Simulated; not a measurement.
# Ta(100) / 5.0 Å vacuum / Ta(100): how fine must the k-mesh be?

How does the current of Ta(100) / 5.0 Å vacuum / Ta(100) move with the k-mesh?

Calculated with an electronic-structure code; plane-wave DFT, PBE, PAW files; density and current solved under bias between two reservoirs (Landauer), atoms on ideal sites.

## (1) The structure

The cell holds 30 atoms: 30 Ta. Its edges and angles: a = 3.303 Å, b = 3.303 Å, c = 65.236 Å, α = 90.0°, β = 90.0°, γ = 90.0°. It derives from Ta. Regions: left lead, 15 atoms (15 Ta); right lead, 15 atoms (15 Ta). Vacuum lies along c.

## (2) Transmission mesh of span 12 Å

This rung takes 4×4 points for the density and 4×4 for the transmission; the ladder names a rung by the width, 12 Å, that the transmission's count times the spacing of lattice rows has to reach. The coarsest rung comes first, to see how wrong a quick look can be.

File input.yaml:

```yaml
crystal:
  lattice:
    - [3.30256, 0.0, 0.0]
    - [0.0, 3.30256, 0.0]
    - [0.0, 0.0, 65.23584]
  atoms:
    - { symbol: Ta, position: [0.0, 0.0, 0.1073029795] }
    - { symbol: Ta, position: [0.5, 0.5, 0.1326154457] }
    - { symbol: Ta, position: [0.0, 0.0, 0.157927912] }
    - { symbol: Ta, position: [0.5, 0.5, 0.1832403783] }
    - { symbol: Ta, position: [0.0, 0.0, 0.2085528446] }
    - { symbol: Ta, position: [0.5, 0.5, 0.2338653108] }
    - { symbol: Ta, position: [0.0, 0.0, 0.2591777771] }
    - { symbol: Ta, position: [0.5, 0.5, 0.2844902434] }
    - { symbol: Ta, position: [0.0, 0.0, 0.3098027097] }
    - { symbol: Ta, position: [0.5, 0.5, 0.335115176] }
    - { symbol: Ta, position: [0.0, 0.0, 0.3604276422] }
    - { symbol: Ta, position: [0.5, 0.5, 0.3857401085] }
    - { symbol: Ta, position: [0.0, 0.0, 0.4110525748] }
    - { symbol: Ta, position: [0.5, 0.5, 0.4363650411] }
    - { symbol: Ta, position: [0.0, 0.0, 0.4616775073] }
    - { symbol: Ta, position: [0.0, 0.0, 0.5383224927] }
    - { symbol: Ta, position: [0.5, 0.5, 0.5636349589] }
    - { symbol: Ta, position: [0.0, 0.0, 0.5889474252] }
    - { symbol: Ta, position: [0.5, 0.5, 0.6142598915] }
    - { symbol: Ta, position: [0.0, 0.0, 0.6395723578] }
    - { symbol: Ta, position: [0.5, 0.5, 0.664884824] }
    - { symbol: Ta, position: [0.0, 0.0, 0.6901972903] }
    - { symbol: Ta, position: [0.5, 0.5, 0.7155097566] }
    - { symbol: Ta, position: [0.0, 0.0, 0.7408222229] }
    - { symbol: Ta, position: [0.5, 0.5, 0.7661346892] }
    - { symbol: Ta, position: [0.0, 0.0, 0.7914471554] }
    - { symbol: Ta, position: [0.5, 0.5, 0.8167596217] }
    - { symbol: Ta, position: [0.0, 0.0, 0.842072088] }
    - { symbol: Ta, position: [0.5, 0.5, 0.8673845543] }
    - { symbol: Ta, position: [0.0, 0.0, 0.8926970205] }
kpoints:
  mp_grid: { grid: [4, 4, 1] }
hamiltonian:
  xc: pbe
scf:
  occupations: { method: fermi_dirac, width: 0.1 }
  max_iter: 80
output:
  current_voltage:
    leads: [[6, 8], [21, 23]]
    bias: [0.5]
    kmesh: [4, 4]
    de: 0.036
    electrode_ends: [14, 15]
  write_potential: true
  write_density: true
  volumetric_format: npy
```

Started as:

```bash
$ dft run input.yaml --threads 4 --pin off --max-ram 15360MiB --backend cpu --events-out ev --progress --plain --runs-dir out
```

Numbers of over 12 decimals in the logs are rounded to 6 here.

The program printed:

```text
Engine: dft, aarch64-unknown-linux-gnu
Pseudopotentials: kind: paw
Pseudopotential: Ta, paw, valence charge 13, recommended cutoff 420 eV (normal), Ta.paw
Functional definition: PBE
  parameter kappa = 0.804
  parameter beta = 0.066725
  exchange = pbe_x(kappa = kappa, mu = beta*pi^2/3)
  correlation = pbe_c(beta = beta)
Crystal: 30 atoms, lattice volume = 711.521 Å³
Basis set: ecut = 420 eV, 14051 PW (Γ)
Bands: 234, of which v1, the nominal top of the filled ones, is band 195 counted from 1 (194 counted from 0)
Symmetry: 16 space group operations
Space group: P4/mmm (ITA 123), of the structure as read, at distance tolerance 8.9e-5 Å
k-points: 6 of 16
Non-local potential: Ta, projectors of the file, l = 0: 3, l = 1: 2, l = 2: 2, l = 3: 1
PAW form: soft (Blöchl's): semilocal exchange-correlation on the pseudo side does not see the compensation charge
PAW one-centre angular grid: Ta, 590 points (default); XC on 64 Gauss nodes
Initial density: superposition of atomic densities (neutral atoms: chi_scale 0, normalization atom), corrected by the library's trained network
Initial wavefunctions: pseudopotential atomic-orbital guess
Functional: x = pbe(κ = 0.804, μ = 0.219515), c = pbe(β = 0.066725)
SCF iter   1: F=—  HF=-297963.304671 eV  |F-HF|=—  |Δ(HF+E_count)|=         —  Δρ=1.33e-2  dr2=1.20e2  ethr=1.77e-3  ⟨swp⟩=11.8  Hψ=7481  notcnv=0  defer=19
preconditioner: auto → LDOS  [metal: Δε(μ)=0.044 eV  Ē_g=3.978 eV  σ=0.100 eV  W_gap=0.11  n_scr=182 (ndim 8)  ℏωp=17.0 eV  f_vac=0.190  D(μ)=26.11/eV (n_scr^D=200)  β→1.0]
SCF iter   2: F=—  HF=-297962.431992 eV  |F-HF|=—  |Δ(HF+E_count)|=   8.73e-1  Δρ=4.96e-3  dr2=4.95e0  ethr=1.77e-3  ⟨swp⟩=3.8  Hψ=2006  notcnv=0  defer=27
SCF iter   3: F=—  HF=-297962.358512 eV  |F-HF|=—  |Δ(HF+E_count)|=   7.35e-2  Δρ=1.35e-3  dr2=3.09e-1  ethr=1.27e-3  ⟨swp⟩=4.5  Hψ=2139  notcnv=0  defer=23
SCF iter   4: F=—  HF=-297962.355442 eV  |F-HF|=—  |Δ(HF+E_count)|=   3.07e-3  Δρ=3.01e-4  dr2=9.51e-3  ethr=7.92e-5  ⟨swp⟩=3.2  Hψ=1892  notcnv=0  defer=17
SCF iter   5: F=—  HF=-297962.355015 eV  |F-HF|=—  |Δ(HF+E_count)|=   4.27e-4  Δρ=1.33e-4  dr2=1.72e-3  ethr=2.44e-6  ⟨swp⟩=2.5  Hψ=1964  notcnv=0  defer=17
SCF iter   6: F=—  HF=-297962.355019 eV  |F-HF|=—  |Δ(HF+E_count)|=   4.26e-6  Δρ=3.93e-5  dr2=2.06e-4  ethr=4.41e-7  ⟨swp⟩=2.2  Hψ=1452  notcnv=0  defer=16
SCF iter   7: F=—  HF=-297962.355027 eV  |F-HF|=—  |Δ(HF+E_count)|=   7.57e-6  Δρ=1.05e-5  dr2=3.58e-6  ethr=5.29e-8  ⟨swp⟩=2.2  Hψ=1673  notcnv=0  defer=15
SCF iter   8: F=—  HF=-297962.355421 eV  |F-HF|=—  |Δ(HF+E_count)|=   3.94e-4  Δρ=4.73e-6  dr2=8.53e-7  ethr=9.17e-10  ⟨swp⟩=3.0  Hψ=2659  notcnv=0  defer=15
SCF iter   9: F=-297962.355421 eV  HF=-297962.355421 eV  |F-HF|=2.50e-8  |Δ(HF+E_count)|=   9.72e-9  Δρ=1.56e-6  dr2=6.02e-8  ethr=2.56e-11  ⟨swp⟩=15.2  Hψ=5928  notcnv=0
SCF 1 converged in 9 iterations: F = -297962.355421 eV  dr2 = 6.02e-8
  greatest PAW one-centre occupation: 1.000 electrons in one spin orbital (limit 2), on the Ta atom at site 22 (counted from 0), in its partial waves of l = 0
bias +0 V, iteration  1: dr2 4.63e-1 eV, mean Fermi level 13.3737 eV
bias +0 V, iteration  2: dr2 1.03e-2 eV, mean Fermi level 13.3743 eV
bias +0 V, iteration  3: dr2 2.55e-4 eV, mean Fermi level 13.3745 eV
bias +0 V, iteration  4: dr2 9.10e-6 eV, mean Fermi level 13.3747 eV
bias +0 V, iteration  5: dr2 1.49e-6 eV, mean Fermi level 13.3747 eV
bias +0 V, iteration  6: dr2 2.60e-7 eV, mean Fermi level 13.3747 eV
bias +0 V, iteration  7: dr2 1.68e-8 eV, mean Fermi level 13.3746 eV
bias +0.5 V, iteration  1: dr2 6.52e2 eV, mean Fermi level 13.4012 eV
bias +0.5 V, iteration  2: dr2 1.05e1 eV, mean Fermi level 13.3761 eV
bias +0.5 V, iteration  3: dr2 1.37e0 eV, mean Fermi level 13.3820 eV
bias +0.5 V, iteration  4: dr2 1.50e-2 eV, mean Fermi level 13.3784 eV
bias +0.5 V, iteration  5: dr2 4.31e-4 eV, mean Fermi level 13.3780 eV
bias +0.5 V, iteration  6: dr2 6.48e-5 eV, mean Fermi level 13.3773 eV
bias +0.5 V, iteration  7: dr2 1.01e-5 eV, mean Fermi level 13.3771 eV
bias +0.5 V, iteration  8: dr2 6.97e-7 eV, mean Fermi level 13.3770 eV
bias +0.5 V, iteration  9: dr2 2.92e-8 eV, mean Fermi level 13.3770 eV
transmission: 26 of 246 steps passed
transmission: 51 of 246 steps passed
[...]
transmission: 246 of 246 steps passed
WARN: The output density's exchange-correlation potential varies sharply where the density is thin. Do not read a vacuum level from v_tot or v_xc, or from such a field of the output density. On a cell that repeats whose density bears no net charge and no dipole along the vacuum's axis use v_es (v_loc + v_h of the components); under efield.dipole_correction with no amplitude use v_es + v_field, which holds any externa [...]
SCF converged after 9 iterations
Free energy (F): -297962.355421 eV
Harris-Foulkes:  -297962.355421 eV  (|F-HF|=2.50e-8)
Internal energy: -297961.376861 eV  (E = F + TS)
E sigma→0 (E₀):  -297961.866141 eV
Entropy (-TS):   -0.978560 eV (-32.619 meV/atom)
Fermi energy:    13.365683 eV
--- Per-component energies (eV) ---
  E_band       = -5195.460649
  E_kinetic    = 10953.862914
  E_local      = -411839.980905  (includes V_loc(G=0)·N_el)
  E_nonlocal   = 444.326810
  E_hartree    = 202368.263690
  E_xc         = -6541.481598
  E_vxc        = -6105.026669  (∫ρ·V_xc dr)
  E_paw        = -251896.454685  (= ΣΔE_a)
  E_vpaw       = -3385.275563  (= ΣTr[D̂ρ^β])
  E_aug_tail   = 0.004522  (compensation charges beyond the density's cutoff)
  E_ewald      = 158550.082391
  E_smearing   = -0.978560  (= −TS)
  E_closure    = 0.000000  (closes the sum)
  Σ components = -297962.355421   (vs F -297962.355421, Δ=0.00e0)
--- Band table (eV; the first three rows and the last of 6) ---
  k-point 0: bands = [... 191 lower, 14.1159, 14.1159, 14.1272, 14.1272, 14.1285, 14.1285, 14.1520, 14.1520, ... 35 higher]
  k-point 1: bands = [... 191 lower, 13.3614, 13.4768, 13.5275, 13.6920, 13.7307, 13.7317, 13.7330, 13.7816, ... 35 higher]
  k-point 2: bands = [... 191 lower, 13.6267, 13.7227, 13.7236, 13.7464, 13.7470, 13.8362, 13.9018, 13.9080, ... 35 higher]
  k-point 5: bands = [... 191 lower, 13.3430, 13.3528, 13.3528, 13.8496, 13.8496, 13.8613, 13.8613, 14.3611, ... 35 higher]
--- Current–voltage curve ---
  leads      : [6, 8] from 7.00 to 30.12 and [21, 23] from 35.12 to 58.24 Å, reservoirs outside 21.71 and 43.52
  electrodes : end at 30.12 and 35.12 Å
  density    : 359 bands, filled at a thermal energy of 1.000e-1 eV; current at 300 K
  bias (V)   current (A)   every other point   every other energy   edges, levels   drop (V)   electrons moved   misfit (meV)   iterations
        +0      0.0000e0            0.0000e0             0.0000e0        0.0000e0     +0.000            0.00e0           55.1   7
      +0.5     9.8067e-6           1.1593e-5            9.8072e-6      2.7449e-10     +0.418           7.31e-3           67.8   9
  At 0 V the conductance is 2.0289e-5 S, 1.8602e14 S/m².
```

Elapsed: 4.3 min, on 4 threads of Arm Neoverse V2, shared host; peak memory 6 GiB.

The run finished; it serves as a test, and its numbers are not taken as the result.

## (3) Transmission mesh of span 25 Å

This rung takes 6×6 points for the density and 8×8 for the transmission; the ladder names a rung by the width, 25 Å, that the transmission's count times the spacing of lattice rows has to reach.

input.yaml: that of step 2 with these lines changed.

```diff
@@ -37,3 +37,3 @@
 kpoints:
-  mp_grid: { grid: [4, 4, 1] }
+  mp_grid: { grid: [6, 6, 1] }
 hamiltonian:
@@ -47,3 +47,3 @@
     bias: [0.5]
-    kmesh: [4, 4]
+    kmesh: [8, 8]
     de: 0.036
```

The program printed:

```text
[...]
Crystal: 30 atoms, lattice volume = 711.521 Å³
Basis set: ecut = 420 eV, 14051 PW (Γ)
Bands: 234, of which v1, the nominal top of the filled ones, is band 195 counted from 1 (194 counted from 0)
Symmetry: 16 space group operations
[...]
k-points: 10 of 36
[...]
SCF iter   1: F=—  HF=-297961.690894 eV  |F-HF|=—  |Δ(HF+E_count)|=         —  Δρ=1.37e-2  dr2=1.35e2  ethr=1.77e-3  ⟨swp⟩=9.3  Hψ=11317  notcnv=0  defer=35
[...]
SCF iter   9: F=-297960.693082 eV  HF=-297960.693082 eV  |F-HF|=1.43e-8  |Δ(HF+E_count)|=   3.22e-8  Δρ=1.04e-6  dr2=2.71e-8  ethr=2.56e-11  ⟨swp⟩=24.0  Hψ=8322  notcnv=0
SCF 1 converged in 9 iterations: F = -297960.693082 eV  dr2 = 2.71e-8
[...]
bias +0 V, iteration  1: dr2 3.81e-1 eV, mean Fermi level 13.3916 eV
bias +0 V, iteration  2: dr2 3.42e-3 eV, mean Fermi level 13.3903 eV
bias +0 V, iteration  3: dr2 4.47e-4 eV, mean Fermi level 13.3913 eV
bias +0 V, iteration  4: dr2 2.24e-5 eV, mean Fermi level 13.3914 eV
bias +0 V, iteration  5: dr2 1.86e-6 eV, mean Fermi level 13.3914 eV
bias +0 V, iteration  6: dr2 1.90e-7 eV, mean Fermi level 13.3914 eV
bias +0 V, iteration  7: dr2 5.53e-9 eV, mean Fermi level 13.3914 eV
bias +0.5 V, iteration  1: dr2 1.29e3 eV, mean Fermi level 13.4237 eV
bias +0.5 V, iteration  2: dr2 1.14e2 eV, mean Fermi level 13.3902 eV
bias +0.5 V, iteration  3: dr2 7.62e-1 eV, mean Fermi level 13.3907 eV
bias +0.5 V, iteration  4: dr2 1.63e-2 eV, mean Fermi level 13.3892 eV
bias +0.5 V, iteration  5: dr2 4.33e-4 eV, mean Fermi level 13.3889 eV
bias +0.5 V, iteration  6: dr2 1.85e-4 eV, mean Fermi level 13.3887 eV
bias +0.5 V, iteration  7: dr2 1.37e-5 eV, mean Fermi level 13.3885 eV
bias +0.5 V, iteration  8: dr2 5.16e-7 eV, mean Fermi level 13.3885 eV
bias +0.5 V, iteration  9: dr2 1.95e-7 eV, mean Fermi level 13.3885 eV
bias +0.5 V, iteration 10: dr2 2.02e-8 eV, mean Fermi level 13.3885 eV
transmission: 67 of 615 steps passed
transmission: 123 of 615 steps passed
[...]
transmission: 615 of 615 steps passed
[...]
SCF converged after 9 iterations
Free energy (F): -297960.693082 eV
[...]
Internal energy: -297959.387522 eV  (E = F + TS)
E sigma→0 (E₀):  -297960.040302 eV
Entropy (-TS):   -1.305560 eV (-43.519 meV/atom)
Fermi energy:    13.385091 eV
[...]
--- Band table (eV; the first three rows and the last of 10) ---
  k-point 0: bands = [... 191 lower, 14.1188, 14.1188, 14.1337, 14.1337, 14.1348, 14.1348, 14.1502, 14.1502, ... 35 higher]
  k-point 1: bands = [... 191 lower, 13.7283, 13.7297, 13.7305, 13.8300, 13.8571, 13.9905, 14.0021, 14.0674, ... 35 higher]
  k-point 2: bands = [... 191 lower, 13.4242, 13.4937, 13.4940, 13.5812, 13.6022, 13.6345, 13.6356, 13.6589, ... 35 higher]
  k-point 9: bands = [... 191 lower, 13.3384, 13.3479, 13.3479, 13.8482, 13.8482, 13.8596, 13.8596, 14.3587, ... 35 higher]
--- Current–voltage curve ---
[...]
electrodes : end at 30.12 and 35.12 Å
  density    : 352 bands, filled at a thermal energy of 1.000e-1 eV; current at 300 K
[...]
+0.5     7.1956e-6           9.8680e-6            7.2023e-6       3.5508e-7     +0.469           6.23e-3           84.0   10
  At 0 V the conductance is 1.6358e-5 S, 1.4998e14 S/m².
```

Wall time 7.7 min (4 threads); peak memory 6.7 GiB; 29 min of CPU time.

The run finished; it serves as a test, and its numbers are not taken as the result.

## (4) Transmission mesh of span 50 Å

This rung takes 6×6 points for the density and 16×16 for the transmission; the ladder names a rung by the width, 50 Å, that the transmission's count times the spacing of lattice rows has to reach.

input.yaml: that of step 3 with these lines changed.

```diff
@@ -47,3 +47,3 @@
     bias: [0.5]
-    kmesh: [8, 8]
+    kmesh: [16, 16]
     de: 0.036
```

The program printed:

```text
[...]
Crystal: 30 atoms, lattice volume = 711.521 Å³
Basis set: ecut = 420 eV, 14051 PW (Γ)
Bands: 234, of which v1, the nominal top of the filled ones, is band 195 counted from 1 (194 counted from 0)
Symmetry: 16 space group operations
[...]
k-points: 10 of 36
[...]
SCF iter   1: F=—  HF=-297961.690894 eV  |F-HF|=—  |Δ(HF+E_count)|=         —  Δρ=1.37e-2  dr2=1.35e2  ethr=1.77e-3  ⟨swp⟩=9.3  Hψ=11317  notcnv=0  defer=35
[...]
SCF iter   9: F=-297960.693082 eV  HF=-297960.693082 eV  |F-HF|=1.43e-8  |Δ(HF+E_count)|=   3.22e-8  Δρ=1.04e-6  dr2=2.71e-8  ethr=2.56e-11  ⟨swp⟩=24.0  Hψ=8322  notcnv=0
SCF 1 converged in 9 iterations: F = -297960.693082 eV  dr2 = 2.71e-8
[...]
bias +0 V, iteration  1: dr2 3.81e-1 eV, mean Fermi level 13.3916 eV
bias +0 V, iteration  2: dr2 3.42e-3 eV, mean Fermi level 13.3903 eV
bias +0 V, iteration  3: dr2 4.47e-4 eV, mean Fermi level 13.3913 eV
bias +0 V, iteration  4: dr2 2.24e-5 eV, mean Fermi level 13.3914 eV
bias +0 V, iteration  5: dr2 1.86e-6 eV, mean Fermi level 13.3914 eV
bias +0 V, iteration  6: dr2 1.90e-7 eV, mean Fermi level 13.3914 eV
bias +0 V, iteration  7: dr2 5.53e-9 eV, mean Fermi level 13.3914 eV
bias +0.5 V, iteration  1: dr2 1.29e3 eV, mean Fermi level 13.4237 eV
bias +0.5 V, iteration  2: dr2 1.14e2 eV, mean Fermi level 13.3902 eV
bias +0.5 V, iteration  3: dr2 7.62e-1 eV, mean Fermi level 13.3907 eV
bias +0.5 V, iteration  4: dr2 1.63e-2 eV, mean Fermi level 13.3892 eV
bias +0.5 V, iteration  5: dr2 4.33e-4 eV, mean Fermi level 13.3889 eV
bias +0.5 V, iteration  6: dr2 1.85e-4 eV, mean Fermi level 13.3887 eV
bias +0.5 V, iteration  7: dr2 1.37e-5 eV, mean Fermi level 13.3885 eV
bias +0.5 V, iteration  8: dr2 5.16e-7 eV, mean Fermi level 13.3885 eV
bias +0.5 V, iteration  9: dr2 1.95e-7 eV, mean Fermi level 13.3885 eV
bias +0.5 V, iteration 10: dr2 2.02e-8 eV, mean Fermi level 13.3885 eV
transmission: 190 of 1845 steps passed
transmission: 369 of 1845 steps passed
[...]
transmission: 1845 of 1845 steps passed
[...]
SCF converged after 9 iterations
Free energy (F): -297960.693082 eV
[...]
Internal energy: -297959.387522 eV  (E = F + TS)
E sigma→0 (E₀):  -297960.040302 eV
Entropy (-TS):   -1.305560 eV (-43.519 meV/atom)
Fermi energy:    13.385091 eV
[...]
--- Band table (eV; the first three rows and the last of 10) ---
  k-point 0: bands = [... 191 lower, 14.1188, 14.1188, 14.1337, 14.1337, 14.1348, 14.1348, 14.1502, 14.1502, ... 35 higher]
  k-point 1: bands = [... 191 lower, 13.7283, 13.7297, 13.7305, 13.8300, 13.8571, 13.9905, 14.0021, 14.0674, ... 35 higher]
  k-point 2: bands = [... 191 lower, 13.4242, 13.4937, 13.4940, 13.5812, 13.6022, 13.6345, 13.6356, 13.6589, ... 35 higher]
  k-point 9: bands = [... 191 lower, 13.3384, 13.3479, 13.3479, 13.8482, 13.8482, 13.8596, 13.8596, 14.3587, ... 35 higher]
--- Current–voltage curve ---
[...]
electrodes : end at 30.12 and 35.12 Å
  density    : 352 bands, filled at a thermal energy of 1.000e-1 eV; current at 300 K
[...]
At 0 V the conductance is 1.6970e-5 S, 1.5559e14 S/m².
```

Elapsed: 11 min, on 4 threads; peak memory 6.7 GiB; 39 min of CPU time.

Numbers from this step:

```yaml
free_energy: -297960.6931 eV
energy_at_zero_smearing: -297960.0403 eV
fermi_energy: 13.39 eV
conductance_at_0_v: 1.56e14 S/m²
conductance_at_0_v_per_cell: 0.2190 G₀
current_at_0p5_v: 6.93e-6 A
voltage_drop_at_0p5_v: 0.4686 V
cell_area: 10.91 Å²
i_v_at_the_lowest_positive_bias_per_cell: 0.1789 G₀
```

Cell area 10.907 Å². Table of current through one cell, I by bias:

| bias (V) | current through one cell, I (μA) |
| --- | --- |
| 0.000 | 0 |
| 0.500 | 6.93 |

Curves for up to five of the biases; the window between the two Fermi levels is ±V/2. The transmission per spin, zone mean by energy, zero at the mean Fermi level; read off at these points:

| energy (eV) | 0 V | 0.5 V |
| --- | --- | --- |
| -0.540 | - | 0.0960 |
| -0.504 | - | 0.0960 |
| -0.432 | - | 0.132 |
| -0.396 | - | 0.114 |
| -0.324 | - | 0.117 |
| -0.288 | 0.119 | 0.103 |
| -0.216 | 0.153 | 0.107 |
| -0.180 | 0.166 | 0.0970 |
| -0.144 | 0.176 | 0.111 |
| -0.072 | 0.189 | 0.131 |
| -0.036 | 0.220 | 0.151 |
| 0.000 | 0.218 | 0.167 |
| 0.036 | 0.230 | 0.189 |
| 0.072 | 0.238 | 0.204 |
| 0.144 | 0.260 | 0.276 |
| 0.180 | 0.279 | 0.267 |
| 0.216 | 0.322 | 0.284 |
| 0.252 | 0.322 | 0.293 |
| 0.288 | 0.308 | 0.284 |
| 0.324 | - | 0.274 |
| 0.396 | - | 0.206 |
| 0.432 | - | 0.178 |
| 0.504 | - | 0.158 |
| 0.540 | - | 0.158 |

The open channels of the leads at 0 V, zone mean by energy, zero at the Fermi level:

| energy (eV) | channels left | channels right |
| --- | --- | --- |
| -0.288 | 3.20 | 3.20 |
| -0.252 | 3.07 | 3.07 |
| -0.216 | 2.90 | 2.90 |
| -0.180 | 2.90 | 2.90 |
| -0.144 | 2.78 | 2.78 |
| -0.108 | 2.75 | 2.75 |
| -0.072 | 2.64 | 2.64 |
| -0.036 | 2.57 | 2.57 |
| 0.000 | 2.62 | 2.62 |
| 0.036 | 2.59 | 2.59 |
| 0.072 | 2.46 | 2.46 |
| 0.108 | 2.37 | 2.37 |
| 0.144 | 2.26 | 2.26 |
| 0.180 | 2.07 | 2.07 |
| 0.216 | 2.01 | 2.01 |
| 0.252 | 2.00 | 2.00 |
| 0.288 | 1.93 | 1.93 |

The Hartree potential energy less that at 0 V, planar mean, 0.5 V by z:

z (Å), Hartree potential energy less that at 0 V, planar mean, 0.5 V (eV) and a bar from the least value:
```
        0     -0.004 ###############
        2      0.103 #####################
        4      0.206 ###########################
        6      0.252 ##############################
        8      0.247 ##############################
       10      0.247 ##############################
       12      0.247 ##############################
       14      0.246 ##############################
       16      0.244 ##############################
       18      0.241 #############################
       20      0.234 #############################
       22      0.233 #############################
       24      0.229 #############################
       26      0.229 #############################
       28      0.213 ############################
       30      0.202 ###########################
       32      0.115 ######################
       34     -0.121 ########
       36     -0.191 ####
       38     -0.230 #
       40     -0.250 
       42     -0.234 #
       44     -0.239 #
       46     -0.245 #
       48     -0.247 
       50     -0.252 
       52     -0.253 
       54     -0.254 
       56     -0.253 
       58     -0.253 
       60     -0.255 
       62     -0.176 #####
       64     -0.070 ###########
```

The biased cycles converged, and the potential of a lead differs from one period to the next by at most 84 meV, more than the few hundredths of an eV wanted.

[end of part 1 of 2]

[Logs are printed without paths, hosts, clocks, repeated set-up lines and the standing remarks that a program may print on its own settings, such as how far it seeks lower states.]

[Hosts, paths, dates, database ids (printed as entryN), source tags and the programs' standing remarks are cut or masked in the printed files.]
